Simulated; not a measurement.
**Is Pd-Ir-Pd stack of (100) layers a stable metal?**

Question: is the lattice of Pd-Ir-Pd stack of (100) layers stable, and if so, what are its coupling constant and resistivity?

Method: DFT PBE, scalar-relativistic, plane waves, PAW; PAW set soft_1.

Most raw output is cut from this account.

**1. Starting point**

The cell holds 3 atoms: 2 Pd and 1 Ir. Cell: a = 2.715 Å, b = 2.715 Å, c = 14.840 Å, α = 90.0°, β = 90.0°, γ = 90.0°. Vacuum lies along c.

**2. Relaxation**

The structure is brought to rest under this functional.

Input file input.yaml:

```yaml
crystal:
  lattice:
    - [2.71529, 0.0, 0.0]
    - [0.0, 2.71529, 0.0]
    - [0.0, 0.0, 14.84]
  atoms:
    - { symbol: Pd, position: [0.0, 0.0, 0.37061995] }
    - { symbol: Ir, position: [0.5, 0.5, 0.5] }
    - { symbol: Pd, position: [0.0, 0.0, 0.62938005] }
  periodic: [true, true, false]
kpoints:
  mp_grid: { grid: [10, 10, 1] }
hamiltonian:
  xc: pbe
  pseudopotentials: { kind: paw, paw: { folder: soft_1 } }
scf:
  occupations: { method: gaussian, width: 0.1 }
output:
  forces: true
  stress: true
  eigenvalues: true
relax:
  adjacent_minimum: "off"
  f_tol: 0.005
  max_steps: 80
  cell: { stress_2d_tol: 0.02 }
```

Launch:

```sh
$ dft run input.yaml --threads 8 --pin off --max-ram 20480MiB --backend cpu --events-out ev --progress --plain --runs-dir out
```

The job ended after 6.6 s (8 threads of Arm Neoverse V2, shared host; peak memory 0.78 GiB).

The steps of the relaxation:

| step | energy less that of the first step (eV) | largest force component (eV/Å) | volume (Å³) |
| --- | --- | --- | --- |
| 1 | 0.0000 | 0.0669 | 232.10 |
| 2 | 0.0000 | 0.0655 | 232.97 |
| 3 | -0.0006 | 0.0014 | 232.61 |
| 4* | -0.0007 | 0.0016 | 232.61 |

Relaxation steps marked * repeat the geometry before them on a plane-wave basis chosen anew for their cell, so energy and pressure can jump there.

Forces are held to the 16 operations that the run works with; a distortion that breaks them can't arise in this run.

| cell as run | before | after | change |
| --- | --- | --- | --- |
| a (Å) | 2.715 | 2.718 | +0.1 % |
| b (Å) | 2.715 | 2.718 | +0.1 % |

The relaxed structure:

```xyz
3
Lattice="2.7183 0.0000 0.0000 0.0000 2.7183 0.0000 0.0000 0.0000 31.4800" Properties=species:S:1:pos:R:3
Pd    0.0000    0.0000    5.4943
Ir    1.3591    1.3591    7.4200
Pd    0.0000    0.0000    9.3457
```

This step gave:

```
metallic on mesh  : yes
gap on the k-mesh : 0 eV
```

The relaxation ends with a largest force component of 0.0016 eV/Å.

**3. Tight relaxation**

Phonons are second derivatives about the minimum, so the remaining forces must be small: the thresholds are tightened.

input.yaml, the sections that differ from step 2:

```yaml
crystal:
  lattice:
    - [2.7182770673, 0.0, 0.0]
    - [0.0, 2.7182770673, 0.0]
    - [0.0, 0.0, 31.479999768]
  atoms:
    - { symbol: Pd, position: [0.0, 0.0, 0.174533217] }
    - { symbol: Ir, position: [0.5, 0.5, 0.2357052114] }
    - { symbol: Pd, position: [0.0, 0.0, 0.2968772058] }
  periodic: [true, true, false]
kpoints:
  mp_grid: { grid: [12, 12, 1] }
scf:
  occupations: { method: methfessel_paxton, width: 0.2 }
relax:
  adjacent_minimum: "off"
  f_tol: 0.001
  max_steps: 60
  cell: { stress_2d_tol: 0.002 }
# hamiltonian, output: as in step 2
```

Wall time 15 s (8 threads); peak memory 0.82 GiB.

Step by step:

| step | energy less that of the first step (eV) | largest force component (eV/Å) | volume (Å³) |
| --- | --- | --- | --- |
| 1 | 0.0000 | 0.0062 | 232.61 |
| 2 | -0.0003 | 0.0137 | 233.50 |
| 3 | -0.0002 | 0.0236 | 233.74 |
| 4 | -0.0003 | 0.0000 | 233.66 |
| 5 | -0.0004 | 0.0001 | 233.66 |
| 6 | -0.0004 | 0.0000 | 233.66 |
| 7 | -0.0004 | 0.0000 | 233.66 |

The log counts 2 steps on a newly chosen plane-wave basis, not all of them marked here; energy and pressure can jump at such steps. Relaxation step 3 was tried and not accepted.

| cell as run | before | after | change |
| --- | --- | --- | --- |
| a (Å) | 2.718 | 2.724 | +0.2 % |
| b (Å) | 2.718 | 2.724 | +0.2 % |

Final coordinates:

```xyz
3
Lattice="2.7244 0.0000 0.0000 0.0000 2.7244 0.0000 0.0000 0.0000 31.4800" Properties=species:S:1:pos:R:3
Pd    0.0000    0.0000    5.5014
Ir    1.3622    1.3622    7.4200
Pd    0.0000    0.0000    9.3386
```

**4. Lattice stability: q 2×2×1, k 6×6×1**

Couplings are defined for a stable lattice alone, so phonons come first.

Input file input.yaml:

```yaml
crystal:
  lattice:
    - [2.7244090079, 0.0, 0.0]
    - [0.0, 2.7244090079, 0.0]
    - [0.0, 0.0, 31.479999768]
  atoms:
    - { symbol: Pd, position: [0.0, 0.0, 0.1747587096] }
    - { symbol: Ir, position: [0.5, 0.5, 0.2357052114] }
    - { symbol: Pd, position: [0.0, 0.0, 0.2966517132] }
  periodic: [true, true, false]
kpoints:
  mp_grid: { grid: [6, 6, 1] }
hamiltonian:
  xc: pbe
  pseudopotentials: { kind: paw, paw: { folder: soft_1 } }
scf:
  occupations: { method: methfessel_paxton, width: 0.2 }
output:
  eigenvalues: true
phonons:
  method: dfpt
  qmesh: [2, 2, 1]
  temperatures: { t_max: 1000, t_step: 50 }
  qpath:
    path: [[0.0, 0.0, 0.0], [0.0, 0.5, 0.0], [0.5, 0.5, 0.0], [0.0, 0.0, 0.0]]
    npoints: 10
```

Wall time 44 s (8 threads); peak memory 1.2 GiB.

Numbers from this step:

* share of imaginary modes in the plain interpolation between solved wavevectors: 0.0131
* highest frequency, solved or plainly interpolated: 197.6 cm⁻¹

Solved on the 2×2×1 mesh alone; all other wavevectors are interpolated. The phonon branches at the labelled points (cm⁻¹):

| point | branch 1 | branch 2 | branch 3 | branch 4 | branch 5 | branch 6 | branch 7 | branch 8 | branch 9 |
| --- | --- | --- | --- | --- | --- | --- | --- | --- | --- |
| Γ | 0 | 0 | 0 | 85 | 85 | 136 | 136 | 138 | 157 |
| halfway | 44 | 56 | 67 | 88 | 123 | 134 | 144 | 161 | 173 |
| X | 61 | 83 | 91 | 93 | 97 | 121 | 183 | 188 | 195 |
| halfway | 52 | 65 | 96 | 114 | 143 | 143 | 168 | 187 | 193 |
| M | -67 | 98 | 98 | 107 | 114 | 180 | 180 | 198 | 198 |
| halfway | 51 | 62 | 89 | 126 | 145 | 148 | 154 | 159 | 164 |
| Γ | 0 | 0 | 0 | 85 | 85 | 136 | 136 | 138 | 157 |

Lowest modes at the softest wavevector of the mesh. The modes at q = (0.500, 0.500, 0.000) (shares of kinetic energy by element, %) (negative means imaginary):

| mode | frequency (cm⁻¹) | Pd % | Ir % |
| --- | --- | --- | --- |
| 1 | -66.7 | 0 | 100 |
| 2 | 98.3 | 6 | 94 |
| 3 | 98.3 | 6 | 94 |
| 4 | 106.9 | 100 | 0 |
| 5 | 113.8 | 100 | 0 |
| 6 | 180.4 | 100 | 0 |

Displacements in mode 1 (-66.7 cm⁻¹), the largest set to 1, in the home cell:
```
Pd1  0.00  0.00  0.00
Ir2  0.00  0.00 -1.00
Pd3  0.00  0.00  0.00
```

Displacements in mode 6 (180.4 cm⁻¹), the largest set to 1, in the home cell:
```
Pd1 -0.08 -1.00  0.00
Ir2  0.00  0.00  0.00
Pd3  0.08  1.00  0.00
```

Among the solved wavevectors the lowest mode, translations apart, is -66.7 cm⁻¹, imaginary.

**5. Lattice stability: q 3×3×1, k 9×9×1**

An imaginary mode on so few k-points may come from the sampling, so the phonons are repeated with another q and k mesh.

input.yaml: that of step 4 with these lines changed.

```diff
@@ -11,3 +11,3 @@
 kpoints:
-  mp_grid: { grid: [6, 6, 1] }
+  mp_grid: { grid: [9, 9, 1] }
 hamiltonian:
@@ -21,3 +21,3 @@
   method: dfpt
-  qmesh: [2, 2, 1]
+  qmesh: [3, 3, 1]
   temperatures: { t_max: 1000, t_step: 50 }
```

Wall time 2.1 min (8 threads); peak memory 1.9 GiB.

This step gave:

```yaml
share_of_imaginary_modes_in_the_plain_interpolation_between_solved_wavevectors: 0.0292
highest_frequency_solved_or_plainly_interpolated: 197.1 cm⁻¹
```

Solved on the 3×3×1 mesh alone; all other wavevectors are interpolated. The phonon branches at the labelled points (cm⁻¹):

| point | branch 1 | branch 2 | branch 3 | branch 4 | branch 5 | branch 6 | branch 7 | branch 8 | branch 9 |
| --- | --- | --- | --- | --- | --- | --- | --- | --- | --- |
| Γ | 0 | 0 | 0 | 86 | 86 | 134 | 134 | 134 | 156 |
| halfway | 22 | 54 | 58 | 81 | 111 | 121 | 149 | 159 | 169 |
| X | -68 | 75 | 76 | 83 | 93 | 116 | 170 | 188 | 197 |
| halfway | 57 | 79 | 81 | 115 | 117 | 138 | 163 | 184 | 185 |
| M | 42 | 80 | 80 | 119 | 119 | 179 | 179 | 184 | 184 |
| halfway | 64 | 70 | 80 | 117 | 120 | 146 | 150 | 154 | 160 |
| Γ | 0 | 0 | 0 | 86 | 86 | 134 | 134 | 134 | 156 |

Lowest modes at the softest wavevector of the mesh. The modes at q = (0.000, -0.333, 0.000) (shares of kinetic energy by element, %) (negative means imaginary):

| mode | frequency (cm⁻¹) | Pd % | Ir % |
| --- | --- | --- | --- |
| 1 | -45.5 | 43 | 57 |
| 2 | 65.1 | 44 | 56 |
| 3 | 74.2 | 39 | 61 |
| 4 | 78.1 | 100 | 0 |
| 5 | 98.9 | 56 | 44 |
| 6 | 122.2 | 83 | 17 |

Displacements in mode 1 (-45.5 cm⁻¹), the largest set to 1, in the home cell (x, y, z of the real part, then of the imaginary part):
```
Pd1  0.00  0.01  0.81  0.00  0.04 -0.18
Ir2  0.00  0.95  0.00  0.00  0.30  0.00
Pd3  0.00  0.01 -0.81  0.00  0.04  0.18
```

Displacements in mode 5 (98.9 cm⁻¹), the largest set to 1, in the home cell (x, y, z of the real part, then of the imaginary part):
```
Pd1 -0.97  0.00  0.00 -0.23  0.00  0.00
Ir2  0.64  0.00  0.00 -0.69  0.00  0.00
Pd3 -0.97  0.00  0.00 -0.23  0.00  0.00
```

The modes has structure finer than the step of the table below, so its rows give means over 10 cm⁻¹, whole bins alone (the curve runs from -77.2 to 213 cm⁻¹). Peaks (cm⁻¹: height): Ir 79.6: 0.105, 158.0: 0.0263; Pd 92.4: 0.0390, 117.9: 0.148, 159.8: 0.0662, 183.5: 0.0740.

Phonopy on the run's constants, 21x21x1 mesh, Gaussian sigma 2.1 cm⁻¹. Modes against wavenumber; means over each step; values in 1/cm⁻¹/cell:

| wavenumber (cm⁻¹) | Ir | Pd |
| --- | --- | --- |
| -70 | 9.5e-4 | 8.0e-4 |
| -60 | 0.00315 | 0.00259 |
| -50 | 0.00299 | 0.00236 |
| -40 | 0.00260 | 0.00197 |
| -30 | 0.00273 | 0.00200 |
| -20 | 0.00233 | 0.00163 |
| -10 | 1.2e-4 | 8.7e-5 |
| 0 | 3.1e-4 | 3.5e-4 |
| 10 | 0.00102 | 0.00112 |
| 20 | 0.00469 | 0.00413 |
| 30 | 0.00721 | 0.00595 |
| 40 | 0.0114 | 0.00837 |
| 50 | 0.0192 | 0.0114 |
| 60 | 0.0239 | 0.0125 |
| 70 | 0.0421 | 0.0157 |
| 80 | 0.0779 | 0.0298 |
| 90 | 0.0152 | 0.0345 |
| 100 | 0.00349 | 0.0273 |
| 110 | 0.00511 | 0.0474 |
| 120 | 0.00990 | 0.105 |
| 130 | 0.00576 | 0.0231 |
| 140 | 0.00328 | 0.0176 |
| 150 | 0.00992 | 0.0343 |
| 160 | 0.0239 | 0.0598 |
| 170 | 0.0117 | 0.0514 |
| 180 | 0.00588 | 0.0670 |
| 190 | 0.00281 | 0.0283 |
| 200 | 5.3e-4 | 0.00302 |

No LO-TO term; unit eigenvectors of the mass-weighted matrix. Modes at Γ, with each element's share of the kinetic energy:

| mode | frequency (cm⁻¹) | symmetry | Pd % | Ir % |
| --- | --- | --- | --- | --- |
| 1 | 0.0 | unnamed | 53 | 47 |
| 2 | 0.0 | unnamed | 53 | 47 |
| 3 | 0.0 | unnamed | 53 | 47 |
| 4 | 86.0 | Eg | 100 | 0 |
| 5 | 86.0 | Eg | 100 | 0 |
| 6 | 134.2 | unnamed | 100 | 0 |
| 7 | 134.3 | unnamed | 47 | 53 |
| 8 | 134.3 | unnamed | 47 | 53 |
| 9 | 156.3 | A2u | 47 | 53 |

Displacements in mode 4 (86.0 cm⁻¹), the largest set to 1:
```
Pd1  1.00  0.03  0.00
Ir2  0.00  0.00  0.00
Pd3 -1.00 -0.03  0.00
```

Displacements in mode 9 (156.3 cm⁻¹), the largest set to 1:
```
Pd1  0.00  0.00 -0.90
Ir2  0.00  0.00  1.00
Pd3  0.00  0.00 -0.90
```

Among the solved wavevectors the lowest mode, translations apart, is -45.5 cm⁻¹, imaginary.

**6. Phonons by linear response: Fermi–Dirac smearing of 0.3 eV**

The phonons are repeated on the same meshes with a wide Fermi–Dirac smearing, to see whether the soft mode comes from sharp features of the Fermi surface.

input.yaml: that of step 5 with these lines changed.

```diff
@@ -16,3 +16,3 @@
 scf:
-  occupations: { method: methfessel_paxton, width: 0.2 }
+  occupations: { method: fermi_dirac, width: 0.3 }
 output:
```

Run time: 1.9 min. Hardware: 8 threads; peak memory 2 GiB.

This step gave:

```
zero point energy                                                              : 0.07088 eV/cell
share of imaginary modes in the plain interpolation between solved wavevectors : 0
highest frequency, solved or plainly interpolated                              : 204.5 cm⁻¹
```

Solved on the 3×3×1 mesh alone; all other wavevectors are interpolated. Phonon branches along the path, in cm⁻¹:

| point | branch 1 | branch 2 | branch 3 | branch 4 | branch 5 | branch 6 | branch 7 | branch 8 | branch 9 |
| --- | --- | --- | --- | --- | --- | --- | --- | --- | --- |
| Γ | 0 | 0 | 0 | 92 | 92 | 132 | 132 | 142 | 184 |
| halfway | 51 | 60 | 66 | 90 | 118 | 138 | 152 | 170 | 180 |
| X | 48 | 86 | 87 | 91 | 96 | 130 | 189 | 193 | 204 |
| halfway | 75 | 100 | 105 | 130 | 139 | 147 | 178 | 195 | 196 |
| M | 106 | 106 | 109 | 130 | 132 | 188 | 188 | 198 | 198 |
| halfway | 79 | 80 | 88 | 136 | 142 | 148 | 159 | 169 | 172 |
| Γ | 0 | 0 | 0 | 92 | 92 | 132 | 132 | 142 | 184 |

Lowest modes at the softest wavevector of the mesh. Modes at q = (0.000, 0.333, 0.000), with each element's share of the kinetic energy:

| mode | frequency (cm⁻¹) | Pd % | Ir % |
| --- | --- | --- | --- |
| 1 | 58.6 | 49 | 51 |
| 2 | 65.2 | 55 | 45 |
| 3 | 77.0 | 38 | 62 |
| 4 | 88.1 | 100 | 0 |
| 5 | 109.2 | 45 | 55 |
| 6 | 139.6 | 87 | 13 |

Displacements in mode 1 (58.6 cm⁻¹), the largest set to 1, in the home cell (x, y, z of the real part, then of the imaginary part):
```
Pd1  0.00  0.02  0.92  0.00 -0.09  0.17
Ir2  0.00  0.94  0.00  0.00 -0.33  0.00
Pd3  0.00  0.02 -0.92  0.00 -0.09 -0.17
```

Displacements in mode 6 (139.6 cm⁻¹), the largest set to 1, in the home cell (x, y, z of the real part, then of the imaginary part):
```
Pd1  0.00 -0.04  1.00  0.00 -0.54 -0.07
Ir2  0.00  0.00 -0.26  0.00  0.00 -0.38
Pd3  0.00  0.04  1.00  0.00  0.54 -0.07
```

Among the solved wavevectors the lowest mode, translations apart, is 58.6 cm⁻¹, so these are real on this k mesh. This mesh lacks the wavevector at which the coarser one was unstable.

**7. Summary of results**

* phonon run of the rows without a label of their own: PBE, q 3×3×1, k 9×9×1
* softest mode on the q mesh: -45.5 cm⁻¹ at q = (0, -0.333, 0)
* highest frequency, solved or plainly interpolated: 197 cm⁻¹

What this shows: The lattice is dynamically unstable at this level: a mode at q = (0, -0.333, 0) is imaginary, 45.5i cm⁻¹, so no harmonic coupling constant or resistivity is defined for this structure. These meshes are coarse, and single modes of a metal can move by tens of cm⁻¹ with the k mesh. The coarser mesh found an imaginary mode at another wavevector, which this mesh lacks. Spin–orbit coupling, left out here, matters for Ir. The structure was built by hand as an ordered model, and its stability against other phases was not tested.

[Logs are printed without paths, hosts, clocks, repeated set-up lines and the standing remarks that a program may print on its own settings, such as how far it seeks lower states.]

[Hosts, paths, dates, database ids (printed as entryN), source tags and the programs' standing remarks are cut or masked in the printed files.]
